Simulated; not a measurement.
# Charge state +1 of B_Si in SiC (F-43m), part 2 of 2

Wanted: the geometry of B_Si at charge +1 in SiC (F-43m), and the states that it brings. We take a cell of 54 host atoms with 1 Si taken out and 1 B put in.

Plane-wave PAW DFT, r2SCAN, HSE06 and PBE0; relaxation and single points of a defect supercell at fixed charge in a uniform background.

So far. Step 4 (Levels and charges at this geometry): Under HSE06 at the first k-point of a 2×2×2 shifted mesh, the highest filled state is spin up, spread over 34 of 54 atoms, and the lowest empty one, 0.42 eV above it, is spin down, spread over 23 of 54 atoms.

In doubt: the hybrid run may have settled on a false gap or state (step 5), so the values of those runs are not to be relied on.

### 4. Levels and charges at this geometry (continued)

Electrostatic potential energy in the ac plane at fractional y = 0.667, through the centre, with atoms of Si and B within 0.45 Å of it. With pseudopotentials it is smooth inside the atoms' cores, unlike the true potential.

Ten even steps from '_' (-27 eV) to '@' (12 eV), each cell a mean:
```
==....##@@@@##::::==__==%%@@@@**..--::__**@@@@%%==__
..__::##@@@@@@##--____==%%@@@@%%**::__..**%%@@@@%%++
##**##%%@@@@@@@@%%##**##%%@@@@@@@@%%****%%@@@@@@@@@@
@@%%%%%%@@@@@@@@@@%%%%%%@@@@@@@@@@@@%%%%%%@@@@@@@@@@
@@%%**++%%@@@@@@@@%%**++##@@%%%%%%%%%%**++%%@@%%%%%%
++##**==**%%%%****%%**--++%%##==--++####++**%%##----
..--######%%##::__::####**%%**..__..::####%%%%++__..
**..==%%@@@@%%::____::%%@@@@##::::**::--%%@@@@**..--
==....##@@@@@@**..__..##@@@@@@**..--::__**@@@@%%==..
....::##@@@@@@@@##++++%%@@@@@@%%++::..::**@@@@@@%%++
##****%%@@@@@@@@@@@@%%@@@@@@@@@@@@##****%%@@@@@@@@@@
@@%%##%%@@@@@@@@@@@@####@@@@@@@@@@@@%%##%%@@@@@@@@@@
@@%%****%%@@%%%%%%%%**==**%%%%%%%%%%%%**++%%@@%%%%%%
++##**++##%%++::--**##++++%%##==::==####++**%%**----
..==####%%##--__....++##%%%%##......::**##%%%%++__..
**..==%%@@%%==..++==..**@@@@%%::::**::::%%@@@@**..==
==..::##@@@@##::::--__==%%@@@@**..--::__**@@@@%%==..
....--##@@@@@@##--....++%%@@@@@@**::..::**@@@@@@%%++
##**##%%@@@@@@@@%%##**##%%@@@@@@@@%%####%%@@@@@@@@@@
@@%%%%%%@@@@@@@@@@@@%%%%@@@@@@@@@@@@%%%%%%@@@@@@@@@@
@@%%****%%@@%%%%%%@@##++##@@%%%%%%%%%%**++%%@@%%%%%%
**##**++##%%++--==####++++%%##==--++####++**%%##==--
..--####%%##--__....**####%%##..__..::**##%%%%++____
**..==%%@@%%==..**==..##@@@@%%::::##::::%%@@@@**..--
```
Columns run along a (9.2 Å; values clipped at the 3rd and 97th percentile), rows up along c (9.2 Å). Atoms in or near the plane, at fractional coordinates: Si at (0.00, 0.00), Si at (0.00, 0.33), Si at (0.00, 0.67), Si at (0.33, 0.00), Si at (0.33, 0.34), B at (0.34, 0.67), Si at (0.67, 0.00), Si at (0.66, 0.34), Si at (0.66, 0.67).

### 5. Single point, PBE0

PBE0 on the same structure is run to see how far the result rests on the functional.

qp1_M2.hyb2/input.yaml

```yaml
crystal:
  checkpoint: "../qp1_M2.hrelax.run"
  host: checkpoint
total_charge: 1
basis:
  ecutwfc: 420
  xc_grid: 2
hamiltonian:
  xc: pbe0
  pseudopotentials: { kind: paw, paw: { folder: soft_1 } }
kpoints:
  mp_grid: { grid: [2, 2, 2], shift: [0.5, 0.5, 0.5] }
magnetization:
  spin_polarized: true
  initial_magnetization: 2
  spin_locking: { lock_magnetization: hard }
scf:
  occupations: { method: fixed }
  max_iter: 100
output:
  forces: true
  charged_corrections:
    epsilon: 7.06
    static_epsilon: 10.43
    defect_position: [0.333333, 0.666667, 0.666667]
  eigenvalues: true
checkpoint:
  read: "../qp1_M2.hrelax.run"
  write: "../qp1_M2.hyb2.run"
  compress: false
  write_wavefunctions: false
  write_every: 100000
```

The run is started by

```bash
$ dft run input.yaml --threads 8 --pin off --max-ram 18841MiB --backend cpu --events-out ev --progress --plain --runs-dir out
```

It took 4.5 min on 8 threads of Arm Neoverse V2, shared host; peak memory 6.2 GiB.

Under PBE0 at a 2×2×2 shifted mesh the largest force component on this structure is 0.46 eV/Å, so it isn't at rest in these settings. Filled and empty levels lie 0.35 eV apart.

The largest moments in the atoms' spheres: C30 0.12, C18 0.12, C34 0.12, C36 0.08, C42 0.06, C50 0.06 μB.

### 6. What came out

| Quantity | Value |
| --- | --- |
| charge | +1 |
| total moment | 2.00 μB, locked in the input |
| energy over the lowest state of this charge, uncorrected | 0.60 eV |
| energy gained in the first finished relaxation of this state as set up | 2.04 eV, from the randomly displaced start |
| largest displacement from the ideal sites (HSE06) | 0.14 Å, counted against the far atoms |
| neighbours of B35 (HSE06) | C 1.67, C 1.81, C 1.81, C 1.81, Si 3.00, Si 3.00, Si 3.00, Si 3.06, Si 3.06, Si 3.06, Si 3.06, Si 3.06, Si 3.06 Å |
| move of B35 off its site | 0.07 Å |
| highest filled state at the first k-point | spin up, spread over 34 of 54 atoms |
| lowest empty state at the first k-point | 0.42 eV above it, spin down, spread over 23 of 54 atoms |
| largest moment in an atom's sphere | 0.12 μB on C30, 1.8 Å from the centre; 2 others come within a tenth of that |
| largest moment in an atom's sphere | 0.12 μB on C30, 1.8 Å from the centre; 2 others come within a tenth of that |

At charge +1 the cell relaxes by 2.04 eV from its start (a figure that depends in part on that start) in its first finished relaxation; after the last one (HSE06) atoms stand up to 0.14 Å from the ideal sites; at the first k-point the highest filled state is spread over 34 of 54 atoms and the lowest empty one lies 0.42 eV above it. Another run of this charge, with another spin or start, lies 0.60 eV lower under PBE0 at a 2×2×2 shifted mesh, so this is not the ground state. The energy fell by 2.040 eV from the randomly displaced start; against the sites as typed, C34 ends farthest off, by 0.12 Å, once the mean shift is taken out. Under HSE06, from the first step to the last the energy fell by 0.089 eV, and the largest move was 0.08 Å (B35). Under HSE06 at a 2×2×2 shifted mesh the largest force component on this structure is 0.51 eV/Å, so it isn't at rest in these settings. Under HSE06 the spin or a carrier reads as spread out; as far as it is, those hyperfine couplings shrink as the cell grows and aren't those of a centre alone. What this leaves open: the structures are those of HSE06; force components of up to 0.46 eV/Å remain in a run at the final settings.

[Logs are printed without paths, hosts, clocks, repeated set-up lines and the standing remarks that a program may print on its own settings, such as how far it seeks lower states.]

[Hosts, paths, dates, database ids (printed as entryN), source tags and the programs' standing remarks are cut or masked in the printed files.]

[A defect's name tells the site on which it was built; relaxed atoms can leave that site.]

[For some hosts the program warned that the k-mesh of the response run may be too coarse for force constants and the static dielectric constant; such warnings are not shown here.]
